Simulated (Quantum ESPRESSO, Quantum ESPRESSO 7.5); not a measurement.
## 1T-HfSSe, 1 layer: a series in biaxial strain

Wanted: a table for 1T-HfSSe, 1 layer against biaxial strain, and what can be fitted to it.

Main program and level: Quantum ESPRESSO 7.5; plane-wave DFT, PBE, GBRV ultrasoft pseudopotentials.

## Step 1: The structure

The cell holds 3 atoms: 1 Se, 1 Hf and 1 S. Cell: a = 3.700 Å, b = 3.700 Å, c = 18.362 Å, α = 90.0°, β = 90.0°, γ = 120.0°. It derives from HfSSe. Vacuum lies along c.

Set-up: Cell and atoms are first relaxed; each strained cell is then held and the atoms relax in it. A periodic run with 15 Å of vacuum in the starting cell and a dipole correction gives the vacuum levels, and bands follow along a path.

Members -2, -1, 0, 1 and 2 took the same steps and show in the table alone.

This sheet is a model structure: its symmetry is held, and its stability is not tested here.

## Step 2: Relaxing cell and ions of the reference

What the set-up leaves free in this member is relaxed.

File ref.relax.in:

```
&control
  prefix = 'ref.relax'
  outdir = './out'
  pseudo_dir = './pseudo'
  nstep = 80
  forc_conv_thr = 0.0004
  calculation = 'vc-relax'
  etot_conv_thr = 1e-06
/
&system
  ibrav = 0
  nat = 3
  ntyp = 3
  ecutwfc = 50
  ecutrho = 250
  occupations = 'smearing'
  smearing = 'fd'
  degauss = 0.004
/
&electrons
  conv_thr = 1e-09
  mixing_beta = 0.4
  electron_maxstep = 120
  mixing_mode = 'plain'
/
&ions
/
&cell
  cell_dofree = '2Dxy'
  press_conv_thr = 0.3
/
ATOMIC_SPECIES
  Se  78.9710  se_pbe_v1.uspp.F.UPF
  Hf  178.4900  hf_pbe_v1.uspp.F.UPF
  S   32.0600  s_pbe_v1.4.uspp.F.UPF
CELL_PARAMETERS angstrom
  3.70000000000000 0.00000000000000 0.00000000000000
  -1.85000000000000 3.20429399400242 0.00000000000000
  0.00000000000000 0.00000000000000 18.36212157517727
ATOMIC_POSITIONS crystal
  Se  0.666666666700 0.333333333300 0.408449533966
  Hf  0.000000000000 0.000000000000 0.506608819506
  S   0.333333333300 0.666666666700 0.591550466034
K_POINTS automatic
  12 12 1 0 0 0
```

Started as:

```console
> OMP_NUM_THREADS=1 mpirun -n 4 pw.x -nk 4 -in ref.relax.in > ref.relax.out
```

What it wrote:

```text
Program PWSCF v.7.5 starts
[citation notice left out]

     Parallel version (MPI & OpenMP), running on       4 processor cores
     Number of MPI processes:                 4
     Threads/MPI process:                     1

     MPI processes distributed on     1 nodes
[...]
Current dimensions of program PWSCF are:
     Max number of different atomic species (ntypx) = 10
     Max number of k-points (npk) =  40000
     Max angular momentum in pseudopotentials (lmaxx) =  4
     Message from routine setup:
     using ibrav=0 with symmetry is DISCOURAGED, use correct ibrav instead

     K-points division:     npool     =       4
     Subspace diagonalization in iterative solution of the eigenvalue problem:
     a serial algorithm will be used

     G-vector sticks info
     --------------------
     sticks:   dense  smooth     PW     G-vecs:    dense   smooth      PW
     Sum         847     673    199                98233    70321   11251

     Using Slab Decomposition

     bravais-lattice index     =            0
     lattice parameter (alat)  =       6.9920  a.u.
     unit-cell volume          =    1469.1074 (a.u.)^3
     number of atoms/cell      =            3
     number of atomic types    =            3
     number of electrons       =        24.00
     number of Kohn-Sham states=           16
     kinetic-energy cutoff     =      50.0000  Ry
     charge density cutoff     =     250.0000  Ry
     scf convergence threshold =      1.0E-09
     mixing beta               =       0.4000
     number of iterations used =            8  plain     mixing
     energy convergence thresh.=      1.0E-06
     force convergence thresh. =      4.0E-04
     press convergence thresh. =      3.0E-01
     Exchange-correlation=  SLA  PW   PBX  PBC
                           (   1   4   3   4   0   0   0)
     nstep                     =           80

     celldm(1)=   6.991987  celldm(2)=   0.000000  celldm(3)=   0.000000
     celldm(4)=   0.000000  celldm(5)=   0.000000  celldm(6)=   0.000000

     crystal axes: (cart. coord. in units of alat)
               a(1) = (   1.000000   0.000000   0.000000 )
               a(2) = (  -0.500000   0.866025   0.000000 )
               a(3) = (   0.000000   0.000000   4.962736 )

     reciprocal axes: (cart. coord. in units 2 pi/alat)
               b(1) = (  1.000000  0.577350 -0.000000 )
               b(2) = (  0.000000  1.154701  0.000000 )
               b(3) = (  0.000000 -0.000000  0.201502 )

     PseudoPot. # 1 for Se read from file:
     ./pseudo/se_pbe_v1.uspp.F.UPF
     Pseudo is Ultrasoft + core correction, Zval =  6.0
     Generated by new atomic code, or converted to UPF format
     Using radial grid of  877 points,  6 beta functions with:
                l(1) =   0
                l(2) =   0
                l(3) =   1
                l(4) =   1
                l(5) =   2
                l(6) =   2
     Q(r) pseudized with  8 coefficients,  rinner =    1.300   1.300   1.300
                                                       1.300   1.300

     PseudoPot. # 2 for Hf read from file:
     ./pseudo/hf_pbe_v1.uspp.F.UPF
     Pseudo is Ultrasoft + core correction, Zval = 12.0
     Generated by new atomic code, or converted to UPF format
     Using radial grid of  921 points,  8 beta functions with:
                l(1) =   0
                l(2) =   0
                l(3) =   0
                l(4) =   1
                l(5) =   1
                l(6) =   2
                l(7) =   2
                l(8) =   3
     Q(r) pseudized with  6 coefficients,  rinner =    1.200   1.200   1.200
                                                       1.200   1.200   1.200
                                                       1.200

     PseudoPot. # 3 for S  read from file:
     ./pseudo/s_pbe_v1.4.uspp.F.UPF
     Pseudo is Ultrasoft + core correction, Zval =  6.0
     Generated by new atomic code, or converted to UPF format
     Using radial grid of  907 points,  6 beta functions with:
                l(1) =   0
                l(2) =   0
                l(3) =   1
                l(4) =   1
                l(5) =   2
                l(6) =   2
     Q(r) pseudized with  8 coefficients,  rinner =    1.300   1.300   1.300
                                                       1.300   1.300

     atomic species   valence    mass     pseudopotential
     Se                6.00    78.97100     Se( 1.00)
     Hf               12.00   178.49000     Hf( 1.00)
     S                 6.00    32.06000     S ( 1.00)

      6 Sym. Ops. (no inversion) found

   Cartesian axes

     site n.     atom                  positions (alat units)
         1        Se     tau(   1) = (   0.5000000   0.2886751   2.0270270  )
         2        Hf     tau(   2) = (   0.0000000   0.0000000   2.5141656  )
         3        S      tau(   3) = (  -0.0000000   0.5773503   2.9357085  )

     number of k points=    19  Fermi-Dirac smearing, width (Ry)=  0.0040
                       cart. coord. in units 2pi/alat
        k(    1) = (   0.0000000   0.0000000   0.0000000), wk =   0.0138889
        k(    2) = (   0.0000000   0.0962250   0.0000000), wk =   0.0833333
        k(    3) = (   0.0000000   0.1924501   0.0000000), wk =   0.0833333
        k(    4) = (   0.0000000   0.2886751   0.0000000), wk =   0.0833333
        k(    5) = (   0.0000000   0.3849002   0.0000000), wk =   0.0833333
        k(    6) = (   0.0000000   0.4811252   0.0000000), wk =   0.0833333
        k(    7) = (   0.0000000  -0.5773503   0.0000000), wk =   0.0416667
        k(    8) = (   0.0833333   0.1443376   0.0000000), wk =   0.0833333
        k(    9) = (   0.0833333   0.2405626   0.0000000), wk =   0.1666667
        k(   10) = (   0.0833333   0.3367877   0.0000000), wk =   0.1666667
[...]
k(   19) = (   0.3333333   0.5773503   0.0000000), wk =   0.0277778

     Dense  grid:    98233 G-vectors     FFT dimensions: (  36,  36, 180)

     Smooth grid:    70321 G-vectors     FFT dimensions: (  32,  32, 160)

     Estimated max dynamical RAM per process >     254.40 MB

     Estimated total dynamical RAM >     945.66 MB

     Check: negative core charge=   -0.000005

     Initial potential from superposition of free atoms

     starting charge      21.9999, renormalised to      24.0000

     negative rho (up, down):  1.193E-01 0.000E+00
     Starting wfcs are   21 randomized atomic wfcs

     total cpu time spent up to now is        2.3 secs

     per-process dynamical memory:    96.4 Mb

     Self-consistent Calculation

     iteration #  1     ecut=    50.00 Ry     beta= 0.40
[...]
Total force =     0.051184     Total SCF correction =     0.000038

     Computing stress (Cartesian axis) and pressure

     negative rho (up, down):  1.167E-01 0.000E+00
          total   stress  (Ry/bohr**3)                   (kbar)     P=      -11.21
  -0.00004013  -0.00000000   0.00000000           -5.90       -0.00        0.00
  -0.00000000  -0.00004013   0.00000000           -0.00       -5.90        0.00
   0.00000000  -0.00000000  -0.00014843            0.00       -0.00      -21.84

     Energy error            =      7.0E-03 Ry
     Gradient error          =      3.7E-02 Ry/Bohr
     Cell gradient error     =      5.9E+00 kbar

     number of scf cycles    =   3
     number of bfgs steps    =   2

     enthalpy           old  =    -226.9760724225 Ry
     enthalpy           new  =    -226.9830320200 Ry

     CASE: enthalpy          _new < enthalpy          _old

     new trust radius        =       0.1115800582 bohr
     new conv_thr            =       0.0000000009 Ry

     new unit-cell volume =   1443.82050 a.u.^3 (   213.95212 Ang^3 )
     density =      2.24705 g/cm^3

CELL_PARAMETERS (angstrom)
   3.668018834  -0.000000000   0.000000000
  -1.834009417   3.176597492   0.000000000
   0.000000000   0.000000000  18.362121575

ATOMIC_POSITIONS (crystal)
Se               0.6666666667        0.3333333333        0.4157577635
Hf              -0.0000000000       -0.0000000000        0.5063748214
S                0.3333333333        0.6666666667        0.5844762345

[...]
NEW-OLD atomic charge density approx. for the potential
     New effective cutoffs (rho, wfc):  254.16   50.87

     Check: negative core charge=   -0.000004

     negative rho (up, down):  1.165E-01 0.000E+00

     total cpu time spent up to now is       77.5 secs

     per-process dynamical memory:   103.7 Mb

[...]
!    total energy              =    -226.98824975 Ry
[...]
Total force =     0.014023     Total SCF correction =     0.000019
[...]
number of bfgs steps    =   3
[...]
new trust radius        =       0.0373950871 bohr
[...]
!    total energy              =    -226.98865641 Ry
[...]
Total force =     0.002050     Total SCF correction =     0.000020
[...]
number of bfgs steps    =   4
[...]
new trust radius        =       0.0084776759 bohr
[...]
!    total energy              =    -226.98878867 Ry
[...]
Total force =     0.000622     Total SCF correction =     0.000020
[...]
number of bfgs steps    =   5
[...]
WARNING: bfgs curvature condition failed, Theta= 0.948
     new trust radius        =       0.0093254435 bohr
[...]
!    total energy              =    -226.98891711 Ry
[...]
Total force =     0.000378     Total SCF correction =     0.000003
[...]
number of bfgs steps    =   6
[...]
new trust radius        =       0.0139881652 bohr
[...]
!    total energy              =    -226.98908117 Ry
[...]
Total force =     0.000542     Total SCF correction =     0.000010
[...]
number of bfgs steps    =   7
[...]
new trust radius        =       0.0209822478 bohr
[...]
!    total energy              =    -226.98926529 Ry
[...]
Total force =     0.000637     Total SCF correction =     0.000005
[...]
number of bfgs steps    =   8
[...]
new trust radius        =       0.0314733717 bohr
[...]
!    total energy              =    -226.98940393 Ry
[...]
Total force =     0.000505     Total SCF correction =     0.000005
[...]
number of bfgs steps    =   9
[...]
new trust radius        =       0.0108963747 bohr
[...]
Self-consistent Calculation

     iteration #  1     ecut=    50.00 Ry     beta= 0.40
     Davidson diagonalization with overlap
     ethr =  1.00E-06,  avg # of iterations =  2.3

     Threshold (ethr) on eigenvalues was too large:
     Diagonalizing with lowered threshold

     Davidson diagonalization with overlap
     ethr =  3.43E-08,  avg # of iterations =  3.8

     negative rho (up, down):  1.167E-01 0.000E+00

     total cpu time spent up to now is      250.9 secs

     total energy              =    -226.98941278 Ry
     estimated scf accuracy    <       0.00000385 Ry

[...]
iteration #  9     ecut=    50.00 Ry     beta= 0.40
[...]
negative rho (up, down):  1.167E-01 0.000E+00

[...]
End of self-consistent calculation

          k = 0.0000 0.0000 0.0000 (  8737 PWs)   bands (ev):

   -63.9168 -32.5529 -32.4714 -32.4714 -14.6459 -13.4342  -5.8253  -4.3221
    -4.3221  -2.6614  -1.4982  -1.4982   0.1573   0.1573   0.7802   2.9651

          k = 0.0000 0.0959 0.0000 (  8741 PWs)   bands (ev):

   -63.9165 -32.5509 -32.4816 -32.4737 -14.5739 -13.4325  -5.7426  -4.5035
    -4.2894  -2.5163  -2.0455  -1.7138   0.1842   0.4161   0.9745   3.1327

          k = 0.0000 0.1917 0.0000 (  8749 PWs)   bands (ev):

   -63.9157 -32.5455 -32.5090 -32.4800 -14.3716 -13.4267  -5.5247  -4.8318
    -4.2113  -3.1199  -2.2541  -2.0999   0.0181   0.9130   1.3303   2.8114

          k = 0.0000 0.2876 0.0000 (  8764 PWs)   bands (ev):

   -63.9145 -32.5474 -32.5370 -32.4885 -14.0835 -13.4111  -5.4141  -4.9796
    -4.1415  -4.0027  -2.4078  -2.3182  -0.2451   1.3658   1.6273   2.9682

          k = 0.0000 0.3835 0.0000 (  8776 PWs)   bands (ev):

   -63.9134 -32.5837 -32.5302 -32.4969 -13.8006 -13.3604  -5.7907  -4.9181
    -4.2347  -4.1281  -2.6514  -2.5646  -0.4621   1.7014   1.8891   3.5873

          k = 0.0000 0.4794 0.0000 (  8782 PWs)   bands (ev):

   -63.9126 -32.6104 -32.5248 -32.5031 -13.6474 -13.2433  -6.2596  -4.8786
    -4.1570  -4.0588  -2.9714  -2.6076  -0.5840   1.9326   2.0524   4.0756

[...]
the Fermi energy is    -1.0904 ev

!    total energy              =    -226.98941409 Ry
     estimated scf accuracy    <          9.0E-12 Ry
     smearing contrib. (-TS)   =      -0.00000123 Ry
     internal energy E=F+TS    =    -226.98941286 Ry

     The total energy is F=E-TS. E is the sum of the following terms:
     one-electron contribution =    -613.61612603 Ry
     hartree contribution      =     306.74283967 Ry
     xc contribution           =    -113.87939983 Ry
     ewald contribution        =     193.76327333 Ry

     convergence has been achieved in   9 iterations

     negative rho (up, down):  1.167E-01 0.000E+00

     Forces acting on atoms (cartesian axes, Ry/au):

     atom    1 type  1   force =    -0.00000000   -0.00000000    0.00007780
     atom    2 type  2   force =     0.00000000    0.00000000   -0.00020467
     atom    3 type  3   force =     0.00000000    0.00000000    0.00012687

     Total force =     0.000253     Total SCF correction =     0.000010

     Computing stress (Cartesian axis) and pressure

     negative rho (up, down):  1.167E-01 0.000E+00
          total   stress  (Ry/bohr**3)                   (kbar)     P=        0.18
   0.00000015   0.00000000   0.00000000            0.02        0.00        0.00
   0.00000000   0.00000015   0.00000000            0.00        0.02        0.00
   0.00000000   0.00000000   0.00000331            0.00        0.00        0.49

     Energy error            =      1.0E-05 Ry
     Gradient error          =      2.0E-04 Ry/Bohr
     Cell gradient error     =      2.2E-02 kbar

     number of scf cycles    =  11
     number of bfgs steps    =  10

     enthalpy           old  =    -226.9894039252 Ry
     enthalpy
```

The job ended after 5.5 min (4 MPI ranks of Arm Neoverse V1, shared host; peak memory 1.1 GiB; 22 min of CPU time).

The steps of the relaxation:

```csv
step,energy less that of the first step (eV),largest force (eV/Å),volume (Å³)
1,0.0000,1.7387,217.70
2,-0.1175,1.3738,216.54
3,-0.2121,0.9417,215.38
4,-0.2831,0.2661,213.95
5,-0.2887,0.0429,213.92
6,-0.2905,0.0126,214.38
7,-0.2922,0.0079,214.91
8,-0.2944,0.0113,215.70
9,-0.2970,0.0129,216.88
10,-0.2988,0.0099,218.67
11,-0.2990,0.0053,219.29
12,-0.2990,0.0026,219.31
13,-0.2986,0.0018,219.31
```

```csv
cell as run,before,after,change
a (Å),3.700,3.714,+0.4 %
b (Å),3.700,3.714,+0.4 %
```

The atoms that moved most (Å, along periodic axes as changes of fractional coordinates times the final cell, across vacuum about the mean position):

```csv
atom,dx,dy,dz,length
Se1,0.000,0.000,0.176,0.176
S3,0.000,0.000,-0.174,0.174
```

The relaxed structure:

```cif
data_structure
_symmetry_space_group_name_H-M 'P 1'
_symmetry_Int_Tables_number 1
_cell_length_a 3.7136
_cell_length_b 3.7136
_cell_length_c 18.3621
_cell_angle_alpha 90.000
_cell_angle_beta 90.000
_cell_angle_gamma 120.000
_cell_volume 219.31
loop_
_atom_site_label
_atom_site_type_symbol
_atom_site_fract_x
_atom_site_fract_y
_atom_site_fract_z
_atom_site_occupancy
Se1 Se 0.66667 0.33333 0.41802 1
Hf2 Hf 0.00000 0.00000 0.50651 1
S3 S 0.33333 0.66667 0.58208 1
```

 The last row is no step: it is a fresh SCF in the final cell with a new plane-wave basis, +0 meV from the row before.

Numbers from this step:

```
free energy  : -3088.3480 eV
Fermi energy : -1.091 eV
```

[end of part 1 of 7]

[Logs are printed without paths, hosts, clocks, repeated set-up lines and the standing remarks that a program may print on its own settings, such as how far it seeks lower states.]

[Hosts, paths, dates, database ids (printed as entryN), source tags and the programs' standing remarks are cut or masked in the printed files.]

[Maps of the electrostatic potential energy from the unnamed code leave out the sawtooth potential of an applied field or a dipole correction, so their vacuum need not be flat; planar profiles and work functions include it.]
